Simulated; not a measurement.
# A defect in a wire: armchair BN nanoribbon (N = 5, H edges), Al in place of one B

What does the defect do to the conductance?

Calculated with an electronic-structure code; DFT PBE, plane waves, PAW; relaxation of a wire's period, in the first sound run; inputs show where later runs differ.

Report form: the programs' logs are mostly left out.

## (1) The starting structure

The cell holds 14 atoms: 5 B, 5 N and 4 H. Cell: a = 14.015 Å, b = 7.000 Å, c = 4.350 Å, α = 90.0°, β = 90.0°, γ = 90.0°. Vacuum lies along a and b. The structure's axis is c.

Coordinates:

```xyz
14
Lattice="14.0150 0.0000 0.0000 0.0000 7.0000 0.0000 0.0000 0.0000 4.3500" Properties=species:S:1:pos:R:3
B     4.4959    3.5000    0.0000
B     7.0074    3.5000    0.0000
B     9.5189    3.5000    0.0000
N     4.4959    3.5000    1.4500
N     7.0074    3.5000    1.4500
N     9.5189    3.5000    1.4500
H     3.6126    3.5000    1.9600
H    10.4022    3.5000    1.9600
B     5.7517    3.5000    2.1750
B     8.2631    3.5000    2.1750
N     5.7517    3.5000    3.6250
N     8.2631    3.5000    3.6250
H     3.5000    3.5000    3.7750
H    10.5148    3.5000    3.7750
```

## (2) Relaxing the period

Band widths follow the bond lengths, so the wire is relaxed first. The atoms and the third cell vector are free; the box across stays fixed as vacuum. A Fermi-Dirac smearing is set since the result may be a metal. The pressure printed is a third of the stress's trace over the whole box, vacuum included; only the stress along the axis is relaxed.

input.yaml

```yaml
crystal:
  lattice:
    - [14.015, 0.0, 0.0]
    - [0.0, 7.0, 0.0]
    - [0.0, 0.0, 4.35]
  atoms:
    - { symbol: B, position: [0.320794093, 0.5, 0.0] }
    - { symbol: B, position: [0.499993071, 0.5, 0.0] }
    - { symbol: B, position: [0.679192048, 0.5, 0.0] }
    - { symbol: "N", position: [0.320794093, 0.5, 0.333333333] }
    - { symbol: "N", position: [0.499993071, 0.5, 0.333333333] }
    - { symbol: "N", position: [0.679192048, 0.5, 0.333333333] }
    - { symbol: H, position: [0.257765487, 0.5, 0.450574713] }
    - { symbol: H, position: [0.742220654, 0.5, 0.450574713] }
    - { symbol: B, position: [0.410393582, 0.5, 0.5] }
    - { symbol: B, position: [0.589592559, 0.5, 0.5] }
    - { symbol: "N", position: [0.410393582, 0.5, 0.833333333] }
    - { symbol: "N", position: [0.589592559, 0.5, 0.833333333] }
    - { symbol: H, position: [0.24973243, 0.5, 0.867816092] }
    - { symbol: H, position: [0.750253712, 0.5, 0.867816092] }
kpoints:
  mp_grid: { grid: [1, 1, 19] }
scf:
  occupations: { method: fermi_dirac, width: 0.05 }
hamiltonian:
  xc: pbe
relax:
  cell: { fix: [a, b, alpha, beta, gamma] }
  max_steps: 60
```

Launch:

```sh
> dft run input.yaml --threads 4 --pin off --max-ram 16384MiB --backend cpu --events-out ev --progress --plain --runs-dir out
```

Wall time 19 s (4 threads of Arm Neoverse V1, shared host); peak memory 0.71 GiB.

The steps of the relaxation:

| step | energy less that of the first step (eV) | largest force component (eV/Å) | pressure (GPa) | volume (Å³) |
| --- | --- | --- | --- | --- |
| 1 | 0.0000 | 1.5308 | 0.13 | 426.76 |
| 2 | -0.1645 | 0.5635 | 0.01 | 430.14 |
| 3 | -0.1853 | 0.0255 | 0.06 | 430.59 |
| 4 | -0.1853 | 0.0160 | 0.02 | 430.72 |
| 5 | -0.1853 | 0.0045 | 0.02 | 430.73 |
| 6* | -0.1891 | 0.0041 | 0.03 | 430.73 |

Relaxation steps marked * repeat the geometry before them on a plane-wave basis chosen anew for their cell, so energy and pressure can jump there.

Forces are held to the 4 operations that the run works with; a distortion that breaks them can't arise in this run.

| cell as run | before | after | change |
| --- | --- | --- | --- |
| c (Å) | 4.350 | 4.390 | +0.9 % |

The atoms that moved most (Å, along periodic axes as changes of fractional coordinates times the final cell, across vacuum about the mean position):

| atom | dx | dy | dz | length |
| --- | --- | --- | --- | --- |
| H13 | -0.063 | 0.000 | 0.045 | 0.077 |
| H14 | 0.063 | 0.000 | 0.045 | 0.077 |
| H7 | 0.047 | 0.000 | -0.044 | 0.064 |
| H8 | -0.047 | 0.000 | -0.044 | 0.064 |
| N4 | 0.045 | 0.000 | -0.031 | 0.055 |
| N6 | -0.045 | 0.000 | -0.031 | 0.055 |
| B1 | 0.013 | 0.000 | 0.015 | 0.020 |
| B3 | -0.013 | 0.000 | 0.015 | 0.020 |

Final coordinates:

```cif
data_structure
_symmetry_space_group_name_H-M 'P 1'
_symmetry_Int_Tables_number 1
_cell_length_a 14.0150
_cell_length_b 7.0000
_cell_length_c 4.3905
_cell_angle_alpha 90.000
_cell_angle_beta 90.000
_cell_angle_gamma 90.000
_cell_volume 430.73
loop_
_atom_site_label
_atom_site_type_symbol
_atom_site_fract_x
_atom_site_fract_y
_atom_site_fract_z
_atom_site_occupancy
B1 B 0.32170 0.50000 0.00351 1
B2 B 0.50000 0.50000 0.00138 1
B3 B 0.67830 0.50000 0.00351 1
N4 N 0.32401 0.50000 0.32619 1
N5 N 0.50000 0.50000 0.33386 1
N6 N 0.67599 0.50000 0.32619 1
H7 H 0.26113 0.50000 0.44065 1
H8 H 0.73887 0.50000 0.44065 1
B9 B 0.41065 0.50000 0.50157 1
B10 B 0.58935 0.50000 0.50157 1
N11 N 0.41013 0.50000 0.83411 1
N12 N 0.58987 0.50000 0.83411 1
H13 H 0.24526 0.50000 0.87808 1
H14 H 0.75474 0.50000 0.87808 1
```

Numbers from this step:

- cell length along the wire: 4.390 Å

The cell's length comes to 4.390 Å with spin left out.

## (3) The perfect wire

This step: DFT PBE, plane waves, PAW; channels and complex bands of a perfect wire.

At the relaxed period the Bloch states of the perfect wire are found at each energy: those that move forward count the open channels, and those that decay describe how a disturbance dies away inside the wire itself. An energy step of 0.035 eV is under the 0.039 eV that the program asks for its thermal average at 300 K.

input.yaml

```yaml
crystal:
  lattice:
    - [14.015, 0.0, 0.0]
    - [0.0, 7.0, 0.0]
    - [0.0, 0.0, 4.3904771899]
  atoms:
    - { symbol: B, position: [0.321700862, 0.5, 0.003508625] }
    - { symbol: B, position: [0.5, 0.5, 0.001376469] }
    - { symbol: B, position: [0.678299138, 0.5, 0.003508625] }
    - { symbol: "N", position: [0.324008076, 0.5, 0.326189932] }
    - { symbol: "N", position: [0.5, 0.5, 0.333855054] }
    - { symbol: "N", position: [0.675991924, 0.5, 0.326189932] }
    - { symbol: H, position: [0.261133892, 0.5, 0.440650742] }
    - { symbol: H, position: [0.738866108, 0.5, 0.440650742] }
    - { symbol: B, position: [0.410654166, 0.5, 0.501568874] }
    - { symbol: B, position: [0.589345834, 0.5, 0.501568874] }
    - { symbol: "N", position: [0.410131338, 0.5, 0.834105363] }
    - { symbol: "N", position: [0.589868662, 0.5, 0.834105363] }
    - { symbol: H, position: [0.245255947, 0.5, 0.87808484] }
    - { symbol: H, position: [0.754744053, 0.5, 0.87808484] }
kpoints:
  mp_grid: { grid: [1, 1, 19] }
scf:
  occupations: { method: fermi_dirac, width: 0.05 }
hamiltonian:
  xc: pbe
output:
  transmission:
    e_range: [-1.26, 1.26]
    de: 0.035
    kmesh: [1, 1]
    reduced_basis: true
    leads: [[0, 0]]
basis:
  ecutwfc: "350 eV"
```

Run time: 5.9 min. Hardware: 4 threads; peak memory 3.8 GiB.

This step gave:

- channels at the energy nearest the Fermi level, one spin: 0
- slowest decay in the lead at the energy nearest the Fermi level: 0.3321 Å⁻¹
- band gap: 4.437 eV

The open channels of the lead, one spin stays at 0 for energy from -1.26 to 1.26 eV.

The slowest values at each energy, most degenerate partners merged, listed up to 1.5 1/Å. The Im kz of the slowest decaying states by energy, zero at the Fermi level:

| energy (eV) | decay 1 (Å⁻¹) | decay 2 (Å⁻¹) | decay 3 (Å⁻¹) | decay 4 (Å⁻¹) |
| --- | --- | --- | --- | --- |
| -1.190 | 0.310 | 0.368 | 0.520 | 0.549 |
| -1.015 | 0.318 | 0.389 | 0.526 | 0.558 |
| -0.805 | 0.325 | 0.410 | 0.533 | 0.568 |
| -0.595 | 0.330 | 0.428 | 0.538 | 0.577 |
| -0.385 | 0.332 | 0.442 | 0.542 | 0.584 |
| -0.210 | 0.333 | 0.451 | 0.544 | 0.585 |
| 0.000 | 0.332 | 0.459 | 0.546 | 0.585 |
| 0.210 | 0.329 | 0.463 | 0.547 | 0.585 |
| 0.385 | 0.325 | 0.464 | 0.547 | 0.581 |
| 0.595 | 0.318 | 0.462 | 0.546 | 0.562 |
| 0.805 | 0.309 | 0.456 | 0.541 | 0.544 |
| 1.015 | 0.297 | 0.443 | 0.516 | 0.542 |
| 1.190 | 0.286 | 0.427 | 0.492 | 0.539 |

By hand: a barrier of this wire, of length L, would pass T ∝ exp(−2κL) at this energy; with κ = 0.332 Å⁻¹ one decade takes ln 10 / (2κ) = 3.47 Å.

At the computed energy nearest the Fermi level there are 0 channels a spin; the gap is 4.44 eV.

## (4) Relaxation of the scattering region

This step: DFT PBE, plane waves, PAW; relaxation of a junction in a wire, ends held.

System of this step: armchair BN nanoribbon (N = 5, H edges), Al in place of one B. The cell holds 98 atoms: 34 B, 35 N, 28 H and 1 Al. Cell: a = 14.015 Å, b = 7.000 Å, c = 30.733 Å, α = 90.0°, β = 90.0°, γ = 90.0°. Regions: held atoms, 56 atoms (20 B, 20 N and 16 H); free atoms, 42 atoms (14 B, 15 N, 12 H and 1 Al). Vacuum lies along a and b. The structure's axis is c.

42 atoms at the defect are free to relax, while 56 stay where the perfect wire has them, so that the ends still repeat as a lead. The cutoff is set under the files' recommended one to save time.

input.yaml

```yaml
crystal:
  lattice:
    - [14.015, 0.0, 0.0]
    - [0.0, 7.0, 0.0]
    - [0.0, 0.0, 30.733340329]
  atoms:
    - { symbol: B, position: [0.321700862, 0.5, 0.000501232] }
    - { symbol: B, position: [0.5, 0.5, 0.000196638] }
    - { symbol: B, position: [0.678299138, 0.5, 0.000501232] }
    - { symbol: "N", position: [0.324008076, 0.5, 0.046598562] }
    - { symbol: "N", position: [0.5, 0.5, 0.047693579] }
    - { symbol: "N", position: [0.675991924, 0.5, 0.046598562] }
    - { symbol: H, position: [0.261133892, 0.5, 0.062950106] }
    - { symbol: H, position: [0.738866108, 0.5, 0.062950106] }
    - { symbol: B, position: [0.410654166, 0.5, 0.071652696] }
    - { symbol: B, position: [0.589345834, 0.5, 0.071652696] }
    - { symbol: "N", position: [0.410131338, 0.5, 0.119157909] }
    - { symbol: "N", position: [0.589868662, 0.5, 0.119157909] }
    - { symbol: H, position: [0.245255947, 0.5, 0.125440691] }
    - { symbol: H, position: [0.754744053, 0.5, 0.125440691] }
    - { symbol: B, position: [0.321700862, 0.5, 0.143358375] }
    - { symbol: B, position: [0.5, 0.5, 0.143053781] }
    - { symbol: B, position: [0.678299138, 0.5, 0.143358375] }
    - { symbol: "N", position: [0.324008076, 0.5, 0.189455705] }
    - { symbol: "N", position: [0.5, 0.5, 0.190550722] }
    - { symbol: "N", position: [0.675991924, 0.5, 0.189455705] }
    - { symbol: H, position: [0.261133892, 0.5, 0.205807249] }
    - { symbol: H, position: [0.738866108, 0.5, 0.205807249] }
    - { symbol: B, position: [0.410654166, 0.5, 0.214509839] }
    - { symbol: B, position: [0.589345834, 0.5, 0.214509839] }
    - { symbol: "N", position: [0.410131338, 0.5, 0.262015052] }
    - { symbol: "N", position: [0.589868662, 0.5, 0.262015052] }
    - { symbol: H, position: [0.245255947, 0.5, 0.268297834] }
    - { symbol: H, position: [0.754744053, 0.5, 0.268297834] }
    - { symbol: B, position: [0.321700862, 0.5, 0.286215518] }
    - { symbol: B, position: [0.5, 0.5, 0.285910924] }
    - { symbol: B, position: [0.678299138, 0.5, 0.286215518] }
    - { symbol: "N", position: [0.324008076, 0.5, 0.332312847] }
    - { symbol: "N", position: [0.5, 0.5, 0.333407865] }
    - { symbol: "N", position: [0.675991924, 0.5, 0.332312847] }
    - { symbol: H, position: [0.261133892, 0.5, 0.348664392] }
    - { symbol: H, position: [0.738866108, 0.5, 0.348664392] }
    - { symbol: B, position: [0.410654166, 0.5, 0.357366982] }
    - { symbol: B, position: [0.589345834, 0.5, 0.357366982] }
    - { symbol: "N", position: [0.410131338, 0.5, 0.404872195] }
    - { symbol: "N", position: [0.589868662, 0.5, 0.404872195] }
    - { symbol: H, position: [0.245255947, 0.5, 0.411154977] }
    - { symbol: H, position: [0.754744053, 0.5, 0.411154977] }
    - { symbol: B, position: [0.321700862, 0.5, 0.429072661] }
    - { symbol: Al, position: [0.5, 0.571428571, 0.428768067], spin: 0.3 }
    - { symbol: B, position: [0.678299138, 0.5, 0.429072661] }
    - { symbol: "N", position: [0.324008076, 0.5, 0.47516999] }
    - { symbol: "N", position: [0.5, 0.5, 0.476265008] }
    - { symbol: "N", position: [0.675991924, 0.5, 0.47516999] }
    - { symbol: H, position: [0.261133892, 0.5, 0.491521535] }
    - { symbol: H, position: [0.738866108, 0.5, 0.491521535] }
    - { symbol: B, position: [0.410654166, 0.5, 0.500224125] }
    - { symbol: B, position: [0.589345834, 0.5, 0.500224125] }
    - { symbol: "N", position: [0.410131338, 0.5, 0.547729338] }
    - { symbol: "N", position: [0.589868662, 0.5, 0.547729338] }
    - { symbol: H, position: [0.245255947, 0.5, 0.55401212] }
    - { symbol: H, position: [0.754744053, 0.5, 0.55401212] }
    - { symbol: B, position: [0.321700862, 0.5, 0.571929804] }
    - { symbol: B, position: [0.5, 0.5, 0.57162521] }
    - { symbol: B, position: [0.678299138, 0.5, 0.571929804] }
    - { symbol: "N", position: [0.324008076, 0.5, 0.618027133] }
    - { symbol: "N", position: [0.5, 0.5, 0.619122151] }
    - { symbol: "N", position: [0.675991924, 0.5, 0.618027133] }
    - { symbol: H, position: [0.261133892, 0.5, 0.634378677] }
    - { symbol: H, position: [0.738866108, 0.5, 0.634378677] }
    - { symbol: B, position: [0.410654166, 0.5, 0.643081268] }
    - { symbol: B, position: [0.589345834, 0.5, 0.643081268] }
    - { symbol: "N", position: [0.410131338, 0.5, 0.69058648] }
    - { symbol: "N", position: [0.589868662, 0.5, 0.69058648] }
    - { symbol: H, position: [0.245255947, 0.5, 0.696869263] }
    - { symbol: H, position: [0.754744053, 0.5, 0.696869263] }
    - { symbol: B, position: [0.321700862, 0.5, 0.714786946] }
    - { symbol: B, position: [0.5, 0.5, 0.714482353] }
    - { symbol: B, position: [0.678299138, 0.5, 0.714786946] }
    - { symbol: "N", position: [0.324008076, 0.5, 0.760884276] }
    - { symbol: "N", position: [0.5, 0.5, 0.761979293] }
    - { symbol: "N", position: [0.675991924, 0.5, 0.760884276] }
    - { symbol: H, position: [0.261133892, 0.5, 0.77723582] }
    - { symbol: H, position: [0.738866108, 0.5, 0.77723582] }
    - { symbol: B, position: [0.410654166, 0.5, 0.785938411] }
    - { symbol: B, position: [0.589345834, 0.5, 0.785938411] }
    - { symbol: "N", position: [0.410131338, 0.5, 0.833443623] }
    - { symbol: "N", position: [0.589868662, 0.5, 0.833443623] }
    - { symbol: H, position: [0.245255947, 0.5, 0.839726406] }
    - { symbol: H, position: [0.754744053, 0.5, 0.839726406] }
    - { symbol: B, position: [0.321700862, 0.5, 0.857644089] }
    - { symbol: B, position: [0.5, 0.5, 0.857339496] }
    - { symbol: B, position: [0.678299138, 0.5, 0.857644089] }
    - { symbol: "N", position: [0.324008076, 0.5, 0.903741419] }
    - { symbol: "N", position: [0.5, 0.5, 0.904836436] }
    - { symbol: "N", position: [0.675991924, 0.5, 0.903741419] }
    - { symbol: H, position: [0.261133892, 0.5, 0.920092963] }
    - { symbol: H, position: [0.738866108, 0.5, 0.920092963] }
    - { symbol: B, position: [0.410654166, 0.5, 0.928795553] }
    - { symbol: B, position: [0.589345834, 0.5, 0.928795553] }
    - { symbol: "N", position: [0.410131338, 0.5, 0.976300766] }
    - { symbol: "N", position: [0.589868662, 0.5, 0.976300766] }
    - { symbol: H, position: [0.245255947, 0.5, 0.982583549] }
    - { symbol: H, position: [0.754744053, 0.5, 0.982583549] }
magnetization:
  spin_polarized: true
kpoints:
  mp_grid: { grid: [1, 1, 1] }
scf:
  occupations: { method: fermi_dirac, width: 0.1 }
hamiltonian:
  xc: pbe
relax:
  constraints:
    - { sites: [0, 1, 2, 3, 4, 5, 6, 7, 8, 9, 10, 11, 12, 13, 14, 15, 16, 17, 18, 19, 20, 21, 22, 23, 24, 25, 26, 27, 70, 71, 72, 73, 74, 75, 76, 77, 78, 79, 80, 81, 82, 83, 84, 85, 86, 87, 88, 89, 90, 91, 92, 93, 94, 95, 96, 97] }
  f_tol: 0.06
  max_steps: 35
basis:
  ecutwfc: "350 eV"
```

Elapsed: 5.8 min, on 4 threads; peak memory 3.4 GiB.

The steps of the relaxation:

| step | energy less that of the first step (eV) | largest force component (eV/Å) |
| --- | --- | --- |
| 1 | 0.0000 | 11.0757 |
| 2 | -2.6073 | 5.1519 |
| 3 | -3.7249 | 0.5579 |
| 4 | -3.7986 | 0.4812 |
| 5 | -3.8491 | 0.2211 |
| 6 | -3.8794 | 0.1397 |
| 7 | -3.8901 | 0.2745 |
| 8 | -3.9124 | 0.1326 |
| 9 | -3.9338 | 0.1580 |
| 10 | -3.9547 | 0.1649 |
| 11 | -3.9621 | 0.0948 |
| 12 | -3.9661 | 0.0494 |
| 13 | -3.9694 | 0.1084 |
| 14 | -3.9702 | 0.0466 |

The run keeps the 2 symmetry operations that it works with, so distortions that break them were not tested.

The atoms that moved most (Å):

| atom | dx | dy | dz | length |
| --- | --- | --- | --- | --- |
| N47 | 0.000 | 1.309 | 0.267 | 1.336 |
| B52 | 0.019 | 1.009 | 0.127 | 1.018 |
| B51 | -0.019 | 1.009 | 0.127 | 1.018 |
| N39 | -0.249 | 0.917 | -0.129 | 0.959 |
| N40 | 0.249 | 0.917 | -0.129 | 0.959 |
| N46 | 0.003 | 0.947 | 0.047 | 0.948 |
| N48 | -0.003 | 0.947 | 0.047 | 0.948 |
| B43 | -0.131 | 0.828 | 0.032 | 0.839 |

The largest force component on a free atom ends at 0.047 eV/Å, under the limit of 0.06. Al ends nearest to N at 1.75 Å, N at 1.76 Å and N at 1.76 Å. 16 atoms of the wire itself, hydrogen apart, moved by over 0.45 Å, up to 1.34 Å.

(Part 1 of 2 ends here.)

[Logs are printed without paths, hosts, clocks, repeated set-up lines and the standing remarks that a program may print on its own settings, such as how far it seeks lower states.]

[Hosts, paths, dates, database ids (printed as entryN), source tags and the programs' standing remarks are cut or masked in the printed files.]
